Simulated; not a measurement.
**WS2 monolayer (1T) under uniaxial strain along the armchair direction, normal to a, with the width clamped**

Wanted: the shifts of the zone-centre modes of WS2 monolayer (1T) with strain.

Calculated with an electronic-structure code; DFT PBEsol, scalar-relativistic, plane waves, PAW; PAW set soft_1.

### Step 1. Set-up

The cell holds 3 atoms: 1 W and 2 S. Its edges and angles: a = 3.170 Å, b = 3.170 Å, c = 29.504 Å, α = 90.0°, β = 90.0°, γ = 120.0°. Vacuum lies along c. The height across the vacuum is the one that the program set for its solve, not the one typed.

### Step 2. A rough relaxation first

A rough relaxation comes first, because large forces or stress need no tight tolerances yet. The program lengthens the typed cell of 20.0 Å along the normal to 29.5 Å, as its cut-off of the electrostatics needs, and moves no atom.

Contents of input.yaml:

```yaml
crystal:
  lattice:
    - [3.17, 0.0, 0.0]
    - [-1.585, 2.7453, 0.0]
    - [0.0, 0.0, 20.0]
  atoms:
    - { symbol: W, position: [0.0, 0.0, 0.5] }
    - { symbol: S, position: [0.333333, 0.666667, 0.5713] }
    - { symbol: S, position: [0.666667, 0.333333, 0.4287] }
  periodic: [true, true, false]
kpoints:
  mp_grid: { grid: [9, 9, 1] }
hamiltonian:
  xc: pbesol
  pseudopotentials: { kind: paw, paw: { folder: soft_1 }, xc_functional: pbe }
scf:
  occupations: { method: gaussian, width: 0.1 }
output:
  forces: true
  stress: true
  eigenvalues: true
relax:
  adjacent_minimum: "off"
  f_tol: 0.05
  max_steps: 80
  cell: { stress_2d_tol: 0.02 }
```

Command:

```bash
$ dft run input.yaml --threads 4 --pin off --max-ram 16384MiB --backend cpu --events-out ev --progress --plain --runs-dir out
```

Numbers of over 12 decimals in the logs are rounded to 6 here.

The log of the run:

```text
[...]
F+E_penalty+E_count = -12029.16153148 eV   max|allowed force component| = 2.243e-3 eV/Å   (the final SCF, on the basis selected at the relaxed cell)
  cell:  # Å, volume = 252.9721 Å³
    - [3.146520, 0.0, 0]
    - [-1.573260, 2.724967, 0]
    - [0, 0, 29.504]
  atoms:
    - { symbol: W, position: [0, 0, 0.338937] }
    - { symbol: S, position: [0.333333, 0.666667, 0.392775] }
    - { symbol: S, position: [0.666667, 0.333333, 0.285099] }
[key lines of the parts left out:]
SCF converged after 6 iterations
Free energy (F): -12029.161531 eV
Fermi energy:    -4.985531 eV
P = ½ c Tr σ = 0.0013 N/m
```

Run time: 6.9 s. Hardware: 4 threads of Arm Neoverse V1, shared host; peak memory 0.53 GiB; 25 s of CPU time.

Relaxation path:

| step | energy less that of the first step (eV) | largest force component (eV/Å) | volume (Å³) |
| --- | --- | --- | --- |
| 1 | 0.0000 | 2.8510 | 256.76 |
| 2 | -0.4032 | 0.4223 | 254.18 |
| 3 | -0.4143 | 0.0569 | 253.66 |
| 4 | -0.4146 | 0.0021 | 252.97 |
| 5* | -0.4144 | 0.0022 | 252.97 |

Relaxation steps marked * repeat the geometry before them on a plane-wave basis chosen anew for their cell, so energy and pressure can jump there.

The run keeps the 12 symmetry operations that it works with, so distortions that break them were not tested.

| cell as run | before | after | change |
| --- | --- | --- | --- |
| a (Å) | 3.170 | 3.147 | -0.7 % |
| b (Å) | 3.170 | 3.147 | -0.7 % |

The atoms that moved most (Å, along periodic axes as changes of fractional coordinates times the final cell, across vacuum about the mean position):

| atom | dx | dy | dz | length |
| --- | --- | --- | --- | --- |
| S3 | 0.000 | 0.000 | -0.162 | 0.162 |
| S2 | 0.000 | 0.000 | 0.162 | 0.162 |

The relaxed structure:

```xyz
3
Lattice="3.1465 0.0000 0.0000 -1.5733 2.7250 0.0000 0.0000 0.0000 29.5040" Properties=species:S:1:pos:R:3
W     0.0000    0.0000   10.0000
S     0.0000    1.8166   11.5884
S     1.5733    0.9083    8.4116
```

Numbers from this step:

```yaml
gap_on_the_k_mesh: 0 eV
area_per_atom: 2.858 Å²
```

The relaxation ends with a largest force component of 0.0022 eV/Å.

### Step 3. Relaxation

The cell and atoms are relaxed, since residual forces and stress would shift the frequencies.

input.yaml, the sections that differ from step 2:

```yaml
crystal:
  lattice:
    - [3.1465204505, 0.0, 0.0]
    - [-1.5732602253, 2.7249666437, 0.0]
    - [0.0, 0.0, 29.504]
  atoms:
    - { symbol: W, position: [0.0, 0.0, 0.3389370933] }
    - { symbol: S, position: [0.3333333333, 0.6666666667, 0.3927749123] }
    - { symbol: S, position: [0.6666666667, 0.3333333333, 0.2850992742] }
  periodic: [true, true, false]
kpoints:
  mp_grid: { grid: [15, 15, 1] }
relax:
  adjacent_minimum: "off"
  f_tol: 0.005
  max_steps: 80
  cell: { stress_2d_tol: 0.02 }
# hamiltonian, scf, output: as in step 2
```

The log of the run:

```text
[...]
Crystal: 3 atoms, lattice volume = 252.972 Å³
Basis set: ecut = 420 eV, 4923 PW (Γ), exchange–correlation on 48×48×400 points (8 copies of the dense FFT grid, shifted against one another)
Bands: 17, of which v1, the nominal top of the filled ones, is band 13 counted from 1 (12 counted from 0)
Symmetry: 12 space group operations
[...]
k-points: 27 of 225
[...]
--- Relaxed structure (3 steps of the walk, 3 accepted, 1 SCFs on fresh bases) ---
[...]
cell:  # Å, volume = 252.8709 Å³
    - [3.145891, 2.8861842973741454e-11, 0]
    - [-1.572945, 2.724421, 0]
    - [0, 0, 29.504]
  atoms:
    - { symbol: W, position: [0, 0, 0.338937] }
    - { symbol: S, position: [0.333333, 0.666667, 0.392828] }
    - { symbol: S, position: [0.666667, 0.333333, 0.285046] }
[key lines of the parts left out:]
SCF converged after 8 iterations
Free energy (F): -12029.159897 eV
Fermi energy:    -4.872670 eV
P = ½ c Tr σ = -0.0041 N/m
```

The job ended after 9.7 s (4 threads; peak memory 0.58 GiB; 37 s of CPU time).

Little changed from the start: no atom moved by 0.005 Å and no cell edge by 0.1 %.

This step gave:

| Property | Result |
| --- | --- |
| area per atom | 2.857 Å² |

### Step 4. Tight relaxation

Phonons need small forces and stress, so the relaxation is finished with tight tolerances on 15×15×1 k points.

Contents of input.yaml:

```yaml
crystal:
  lattice:
    - [3.1458908986, 0.0, 0.0]
    - [-1.5729454493, 2.7244214357, 0.0]
    - [0.0, 0.0, 29.504]
  atoms:
    - { symbol: W, position: [0.0, 0.0, 0.3389370933] }
    - { symbol: S, position: [0.3333333333, 0.6666666667, 0.3928278806] }
    - { symbol: S, position: [0.6666666667, 0.3333333333, 0.2850463059] }
  periodic: [true, true, false]
kpoints:
  mp_grid: { grid: [15, 15, 1] }
hamiltonian:
  xc: pbesol
  pseudopotentials: { kind: paw, paw: { folder: soft_1 }, xc_functional: pbe }
scf:
  occupations: { method: methfessel_paxton, width: 0.2 }
output:
  forces: true
  stress: true
  eigenvalues: true
  write_density: true
  write_potential: true
  elf: true
  volumetric_format: npy
relax:
  adjacent_minimum: "off"
  f_tol: 0.001
  max_steps: 60
  cell: { stress_2d_tol: 0.002 }
```

The log of the run:

```text
[...]
Crystal: 3 atoms, lattice volume = 252.871 Å³
Basis set: ecut = 420 eV, 4923 PW (Γ), exchange–correlation on 48×48×400 points (8 copies of the dense FFT grid, shifted against one another)
Bands: 17, of which v1, the nominal top of the filled ones, is band 13 counted from 1 (12 counted from 0)
Symmetry: 12 space group operations
[...]
k-points: 27 of 225
[...]
k-point 26: bands = [... 9 lower, -9.1359, -9.1359, -9.0833, -4.2941, -4.2941, -3.8375, -1.1468, -1.1468]
--- Relaxed structure (3 steps of the walk, 3 accepted, 1 SCFs on fresh bases) ---
[...]
cell:  # Å, volume = 252.6218 Å³
    - [3.144341, 0.0, 0]
    - [-1.572171, 2.723079, 0]
    - [0, 0, 29.504]
  atoms:
    - { symbol: W, position: [0, 0, 0.338937] }
    - { symbol: S, position: [0.333333, 0.666667, 0.392865] }
    - { symbol: S, position: [0.666667, 0.333333, 0.285009] }
[key lines of the parts left out:]
SCF converged after 9 iterations
Free energy (F): -12029.156638 eV
Fermi energy:    -4.869871 eV
P = ½ c Tr σ = 0.0001 N/m
```

Wall time 11 s (4 threads); peak memory 0.59 GiB.

Little changed from the start: no atom moved by 0.005 Å and no cell edge by 0.1 %.

This step gave:

- area per atom: 2.854 Å²

Electrostatic potential energy in the ac plane at fractional y = 0.000, with atoms of W within 0.2 Å of it. With pseudopotentials it is smooth inside the atoms' cores, unlike the true potential.

Ten even steps from '0' (-23 eV) to '9' (0 eV), each cell a mean:
```
9999999999999999
9999999999999999
9999999999999999
9999999999999999
9999999999999999
9999999999999999
9999999999999999
9999999999999999
9999999999999999
9999999999999999
9999999999999999
9999999999999999
9999999999999999
9999999999999999
7777776555677777
0000125777521000
2223456666654322
9999887666788999
9999999999999999
9999999999999999
9999999999999999
9999999999999999
9999999999999999
9999999999999999
```
Columns run along a (3.1 Å; values clipped at the 3rd and 97th percentile), rows up along c (29.5 Å). Atoms in or near the plane, at fractional coordinates: W at (0.00, 0.34).

Valence density in the ac plane at fractional y = 0.000, with atoms of W within 0.2 Å of it. It is the smooth field of the valence electrons, not physical close to the nuclei.

Values in e/Å³, 24 rows by 16 columns, each cell a mean:
```
0.0 0.0 0.0 0.0 0.0 0.0 0.0 0.0 0.0 0.0 0.0 0.0 0.0 0.0 0.0 0.0
0.0 0.0 0.0 0.0 0.0 0.0 0.0 0.0 0.0 0.0 0.0 0.0 0.0 0.0 0.0 0.0
0.0 0.0 0.0 0.0 0.0 0.0 0.0 0.0 0.0 0.0 0.0 0.0 0.0 0.0 0.0 0.0
0.0 0.0 0.0 0.0 0.0 0.0 0.0 0.0 0.0 0.0 0.0 0.0 0.0 0.0 0.0 0.0
0.0 0.0 0.0 0.0 0.0 0.0 0.0 0.0 0.0 0.0 0.0 0.0 0.0 0.0 0.0 0.0
0.0 0.0 0.0 0.0 0.0 0.0 0.0 0.0 0.0 0.0 0.0 0.0 0.0 0.0 0.0 0.0
0.0 0.0 0.0 0.0 0.0 0.0 0.0 0.0 0.0 0.0 0.0 0.0 0.0 0.0 0.0 0.0
0.0 0.0 0.0 0.0 0.0 0.0 0.0 0.0 0.0 0.0 0.0 0.0 0.0 0.0 0.0 0.0
0.0 0.0 0.0 0.0 0.0 0.0 0.0 0.0 0.0 0.0 0.0 0.0 0.0 0.0 0.0 0.0
0.0 0.0 0.0 0.0 0.0 0.0 0.0 0.0 0.0 0.0 0.0 0.0 0.0 0.0 0.0 0.0
0.0 0.0 0.0 0.0 0.0 0.0 0.0 0.0 0.0 0.0 0.0 0.0 0.0 0.0 0.0 0.0
0.0 0.0 0.0 0.0 0.0 0.0 0.0 0.0 0.0 0.0 0.0 0.0 0.0 0.0 0.0 0.0
0.0 0.0 0.0 0.0 0.0 0.0 0.0 0.0 0.0 0.0 0.0 0.0 0.0 0.0 0.0 0.0
0.0 0.0 0.0 0.0 0.1 0.1 0.1 0.1 0.1 0.1 0.1 0.1 0.1 0.0 0.0 0.0
0.2 0.2 0.2 0.3 0.3 0.4 0.5 0.5 0.5 0.5 0.5 0.4 0.3 0.3 0.2 0.2
4.3 4.3 3.8 2.4 1.1 0.5 0.4 0.3 0.3 0.3 0.4 0.5 1.1 2.4 3.8 4.3
2.1 2.0 1.6 1.0 0.6 0.5 0.4 0.4 0.4 0.4 0.4 0.5 0.6 1.0 1.6 2.0
0.1 0.1 0.1 0.1 0.2 0.2 0.3 0.4 0.4 0.4 0.3 0.2 0.2 0.1 0.1 0.1
0.0 0.0 0.0 0.0 0.0 0.0 0.0 0.0 0.0 0.0 0.0 0.0 0.0 0.0 0.0 0.0
0.0 0.0 0.0 0.0 0.0 0.0 0.0 0.0 0.0 0.0 0.0 0.0 0.0 0.0 0.0 0.0
0.0 0.0 0.0 0.0 0.0 0.0 0.0 0.0 0.0 0.0 0.0 0.0 0.0 0.0 0.0 0.0
0.0 0.0 0.0 0.0 0.0 0.0 0.0 0.0 0.0 0.0 0.0 0.0 0.0 0.0 0.0 0.0
0.0 0.0 0.0 0.0 0.0 0.0 0.0 0.0 0.0 0.0 0.0 0.0 0.0 0.0 0.0 0.0
0.0 0.0 0.0 0.0 0.0 0.0 0.0 0.0 0.0 0.0 0.0 0.0 0.0 0.0 0.0 0.0
```
Columns run along a (3.1 Å), rows up along c (29.5 Å). Atoms in or near the plane, at fractional coordinates: W at (0.00, 0.34).

ELF in the ac plane at fractional y = 0.000, with atoms of W within 0.2 Å of it. It is the smooth field of the valence electrons, not physical close to the nuclei.

Values, 24 rows by 16 columns, each cell a mean:
```
0.00 0.00 0.00 0.00 0.00 0.00 0.00 0.00 0.00 0.00 0.00 0.00 0.00 0.00 0.00 0.00
0.00 0.00 0.00 0.00 0.00 0.00 0.00 0.00 0.00 0.00 0.00 0.00 0.00 0.00 0.00 0.00
0.00 0.00 0.00 0.00 0.00 0.00 0.00 0.00 0.00 0.00 0.00 0.00 0.00 0.00 0.00 0.00
0.00 0.00 0.00 0.00 0.00 0.00 0.00 0.00 0.00 0.00 0.00 0.00 0.00 0.00 0.00 0.00
0.00 0.00 0.00 0.00 0.00 0.00 0.00 0.00 0.00 0.00 0.00 0.00 0.00 0.00 0.00 0.00
0.00 0.00 0.00 0.00 0.00 0.00 0.00 0.00 0.00 0.00 0.00 0.00 0.00 0.00 0.00 0.00
0.00 0.00 0.00 0.00 0.00 0.00 0.00 0.00 0.00 0.00 0.00 0.00 0.00 0.00 0.00 0.00
0.00 0.00 0.00 0.00 0.00 0.00 0.00 0.00 0.00 0.00 0.00 0.00 0.00 0.00 0.00 0.00
0.00 0.00 0.00 0.00 0.00 0.00 0.00 0.00 0.00 0.00 0.00 0.00 0.00 0.00 0.00 0.00
0.00 0.00 0.00 0.00 0.00 0.00 0.00 0.00 0.00 0.00 0.00 0.00 0.00 0.00 0.00 0.00
0.00 0.00 0.00 0.00 0.00 0.00 0.00 0.00 0.00 0.00 0.00 0.00 0.00 0.00 0.00 0.00
0.00 0.00 0.00 0.00 0.00 0.00 0.00 0.00 0.00 0.00 0.00 0.00 0.00 0.00 0.00 0.00
0.00 0.00 0.00 0.00 0.01 0.01 0.03 0.04 0.04 0.04 0.03 0.01 0.01 0.00 0.00 0.00
0.01 0.02 0.03 0.08 0.18 0.32 0.45 0.53 0.55 0.53 0.45 0.32 0.18 0.08 0.03 0.02
0.16 0.17 0.21 0.33 0.50 0.65 0.73 0.76 0.77 0.76 0.73 0.65 0.50 0.33 0.21 0.17
0.37 0.45 0.57 0.55 0.40 0.26 0.30 0.39 0.44 0.39 0.30 0.26 0.40 0.55 0.57 0.45
0.40 0.41 0.41 0.39 0.38 0.43 0.52 0.59 0.61 0.59 0.52 0.43 0.38 0.39 0.41 0.41
0.08 0.09 0.13 0.24 0.42 0.59 0.70 0.75 0.77 0.76 0.71 0.59 0.42 0.24 0.13 0.09
0.00 0.00 0.01 0.02 0.05 0.12 0.19 0.25 0.27 0.25 0.19 0.12 0.05 0.02 0.01 0.00
0.00 0.00 0.00 0.00 0.00 0.00 0.00 0.01 0.01 0.01 0.00 0.00 0.00 0.00 0.00 0.00
0.00 0.00 0.00 0.00 0.00 0.00 0.00 0.00 0.00 0.00 0.00 0.00 0.00 0.00 0.00 0.00
0.00 0.00 0.00 0.00 0.00 0.00 0.00 0.00 0.00 0.00 0.00 0.00 0.00 0.00 0.00 0.00
0.00 0.00 0.00 0.00 0.00 0.00 0.00 0.00 0.00 0.00 0.00 0.00 0.00 0.00 0.00 0.00
0.00 0.00 0.00 0.00 0.00 0.00 0.00 0.00 0.00 0.00 0.00 0.00 0.00 0.00 0.00 0.00
```
Columns run along a (3.1 Å), rows up along c (29.5 Å). Atoms in or near the plane, at fractional coordinates: W at (0.00, 0.34).

The largest force component left is 0.071 meV/Å, within the tolerances set.

### Step 5. Modes at rest

Phonons follow from the second derivative of the energy, found here by linear response.

The modes at rest are the reference of the series.

input.yaml, the sections that differ from step 4:

```yaml
crystal:
  lattice:
    - [3.144341319, 0.0, 0.0]
    - [-1.5721706595, 2.7230794605, 0.0]
    - [0.0, 0.0, 29.504]
  atoms:
    - { symbol: W, position: [0.0, 0.0, 0.3389370933] }
    - { symbol: S, position: [0.3333333333, 0.6666666667, 0.3928648572] }
    - { symbol: S, position: [0.6666666667, 0.3333333333, 0.2850093294] }
  periodic: [true, true, false]
output:
  eigenvalues: true
phonons:
  method: dfpt
# kpoints, hamiltonian, scf: as in step 4
# relax: removed
```

The log of the run:

```text
Warning: crystal.symmetry: narrowed to the stabiliser of the run's FFT grids — unitary ops 12 → 6. A phonons.method: dfpt run fills in the rows of the dynamical matrix that it does not solve by its symmetry operations, which is exact only for operations that map its FFT grids onto themselves: filled in by any other, the frequencies could depend on the order in which like atoms are typed, or, by more than the grids' own error, on where the crystal sits among the grids' points. Excluded: 6 operations. The run can therefore solve more perturbations, solve them on more k-points, or both, and cost more. [rest of the remark cut]
[...]
Crystal: 3 atoms, lattice volume = 252.622 Å³
Basis set: ecut = 420 eV, 4923 PW (Γ), exchange–correlation on 48×48×400 points (8 copies of the dense FFT grid, shifted against one another)
Bands: 17, of which v1, the nominal top of the filled ones, is band 13 counted from 1 (12 counted from 0)
Symmetry: 12 space group operations
k-points: 64 of 225 (irreducible under 2 space group operations, time reversal used)
[...]
SCF iter   1: F=—  HF=-12029.578995 eV  |F-HF|=—  |Δ(HF+E_count)|=         —  Δρ=2.03e-2  dr2=1.23e0  ethr=3.10e-3  ⟨swp⟩=16.3  Hψ=11996  notcnv=0
[...]
SCF iter  11: F=-12029.156638 eV  HF=-12029.156638 eV  |F-HF|=3.09e-11  |Δ(HF+E_count)|=  2.35e-10  S|Δr|=    0.00e0  Δρ=9.72e-9  dr2=4.55e-13  ethr=1.00e-12  ⟨swp⟩=16.3  Hψ=10105  notcnv=0
SCF 1 converged in 11 iterations: F = -12029.156638 eV  dr2 = 4.55e-13
[...]
DFPT response loops at Γ: preconditioner auto → none (partly filled bands, converged f_vac=0.761); β = 0.50; Broyden in place of MSR1
SCF converged after 11 iterations
[...]
Free energy (F): -12029.156638 eV
[...]
Internal energy: -12029.154765 eV  (E = F + TS)
E sigma→0 (E₀):  -12029.156170 eV
Entropy (-TS):   -0.001873 eV (-0.624 meV/atom)
Fermi energy:    -4.869870 eV
[...]
--- Band table (eV; the first three rows and the last of 64) ---
  k-point 0: bands = [... 9 lower, -8.2947, -6.0076, -5.6839, -5.6839, -5.2388, -5.2388, -1.3869, -1.3869]
  k-point 1: bands = [... 9 lower, -7.9964, -6.3946, -6.1030, -5.9388, -4.9511, -4.8287, -1.6505, -1.4198]
  k-point 2: bands = [... 9 lower, -7.8023, -7.3262, -6.6036, -6.0301, -4.7011, -4.3532, -2.0911, -1.4610]
  k-point 63: bands = [... 9 lower, -9.5641, -9.2192, -8.1073, -5.2498, -4.6139, -2.5295, -2.4292, -0.2510]
--- Phonons (Γ-DFPT): 6 representative perturbations + reference, on 64 of 225 k-points (Σ response iterations 32) ---
  ASR residual: 1.748e-5 → 0.000e0 eV/Å²; symmetrization residual: 1.587e-5 eV/Å²
  The last average, over the group as it would stand without the narrowing to the FFT grids, took up to 1.458e-6 eV/Å² of the zone centre's force constants
  ASR residual per site (eV/Å²): 1.75e-5 1.55e-5 1.43e-5
  Γ frequencies (cm⁻¹): 0.00 0.00 0.00 218.98 218.98 272.87 272.87 368.42 386.47
  non-analytic LO–TO correction: not included (Born effective charges unavailable; polar crystals: no LO–TO splitting at Γ)
```

The job ended after 62 s (4 threads; peak memory 1.2 GiB).

Reading the cycles: dr2 is the Hartree energy of the density residual (eV), the measure of convergence; HF is the Harris–Foulkes estimate of the energy, which meets the free energy F at convergence.

Numbers from this step:

* sum-rule residual before enforcement: 1.75e-5 eV/Å²
* point group: -3m
* highest optical mode at the zone centre (no LO-TO term): 386.5 cm⁻¹
* lowest optical zone-centre mode: 219.0 cm⁻¹

Patterns of degenerate modes are one choice out of their space. Modes at Γ, with each element's share of the kinetic energy:

| mode | frequency (cm⁻¹) | symmetry | W % | S % |
| --- | --- | --- | --- | --- |
| 1 | 0.0 | acoustic | 74 | 26 |
| 2 | 0.0 | acoustic | 74 | 26 |
| 3 | 0.0 | acoustic | 74 | 26 |
| 4 | 219.0 | Eu | 26 | 74 |
| 5 | 219.0 | Eu | 26 | 74 |
| 6 | 272.9 | Eg | 0 | 100 |
| 7 | 272.9 | Eg | 0 | 100 |
| 8 | 368.4 | A1g | 0 | 100 |
| 9 | 386.5 | A2u | 26 | 74 |

Displacements in mode 5 (219.0 cm⁻¹), the largest set to 1:
```
W1   0.01 -0.35  0.00
S2  -0.04  1.00  0.00
S3  -0.04  1.00  0.00
```

Displacements in mode 8 (368.4 cm⁻¹), the largest set to 1:
```
W1   0.00  0.00  0.00
S2   0.00  0.00  1.00
S3   0.00  0.00 -1.00
```

Before it was imposed, the acoustic sum rule was missed by 1.7e-5 eV/Å². Small misses are needed for a sound result but don't prove that mesh and cutoff are converged. The lowest optical mode is real, 219 cm⁻¹.

### Step 6. Relaxation of a member: uniaxial strain of +5 % along the armchair direction, normal to a, with the width clamped

The cell takes a uniaxial strain of +5 % along the armchair direction, normal to a, with the width clamped. The cell is held, and the atoms relax in it.

input.yaml, the sections that differ from step 5:

```yaml
crystal:
  lattice:
    - [3.144341319, 0.0, 0.0]
    - [-1.5721706595, 2.8592334335, 0.0]
    - [0.0, 0.0, 29.504]
  atoms:
    - { symbol: W, position: [0.0, 0.0, 0.3389370933] }
    - { symbol: S, position: [0.3285205733, 0.6570411466, 0.3916463449] }
    - { symbol: S, position: [0.6714794267, 0.3429588534, 0.2862278417] }
  periodic: [true, true, false]
output:
  forces: true
  stress: true
  eigenvalues: true
relax:
  adjacent_minimum: "off"
  f_tol: 0.001
  max_steps: 60
# kpoints, hamiltonian, scf: as in step 5
# phonons: removed
```

The log of the run:

```text
[...]
--- Relaxed structure (4 steps of the walk, 4 accepted, 0 SCFs on fresh bases) ---
  F+E_penalty+E_count = -12029.09442270 eV   max|allowed force component| = 6.182e-4 eV/Å
  cell:  # Å, volume = 265.2529 Å³
    - [3.144341319, 0.0, 0.0]
    - [-1.5721706595, 2.8592334335, 0.0]
    - [0.0, 0.0, 29.504]
  atoms:
    - { symbol: W, position: [0.0, 0.0, 0.3389370933] }
    - { symbol: S, position: [0.327447, 0.654895, 0.391358] }
    - { symbol: S, position: [0.672553, 0.345105, 0.286516] }
[key lines of the parts left out:]
SCF converged after 4 iterations
Free energy (F): -12029.094423 eV
Fermi energy:    -4.900408 eV
P = ½ c Tr σ = -2.1235 N/m
```

It took 18 s on 4 threads; peak memory 0.69 GiB; 69 s of CPU time.

The steps of the relaxation:

| step | energy less that of the first step (eV) | largest force component (eV/Å) |
| --- | --- | --- |
| 1 | 0.0000 | 0.1348 |
| 2 | -0.0013 | 0.0543 |
| 3 | -0.0015 | 0.0034 |
| 4 | -0.0015 | 0.0006 |

Forces are held to the 4 operations that the run works with; a distortion that breaks them can't arise in this run.

The atoms that moved most (Å):

| atom | dx | dy | dz | length |
| --- | --- | --- | --- | --- |
| S2 | 0.000 | -0.006 | -0.009 | 0.010 |
| S3 | 0.000 | 0.006 | 0.009 | 0.010 |

Final coordinates:

```xyz
3
Lattice="3.1443 0.0000 0.0000 -1.5722 2.8592 0.0000 0.0000 0.0000 29.5040" Properties=species:S:1:pos:R:3
W     0.0000    0.0000   10.0000
S     0.0000    1.8725   11.5466
S     1.5722    0.9867    8.4534
```

This step gave:

| Item | Value |
| --- | --- |
| area per atom | 2.997 Å² |

The largest force component left is 0.62 meV/Å.

[end of part 1 of 2]

[Logs are printed without paths, hosts, clocks, repeated set-up lines and the standing remarks that a program may print on its own settings, such as how far it seeks lower states.]

[Hosts, paths, dates, database ids (printed as entryN), source tags and the programs' standing remarks are cut or masked in the printed files.]
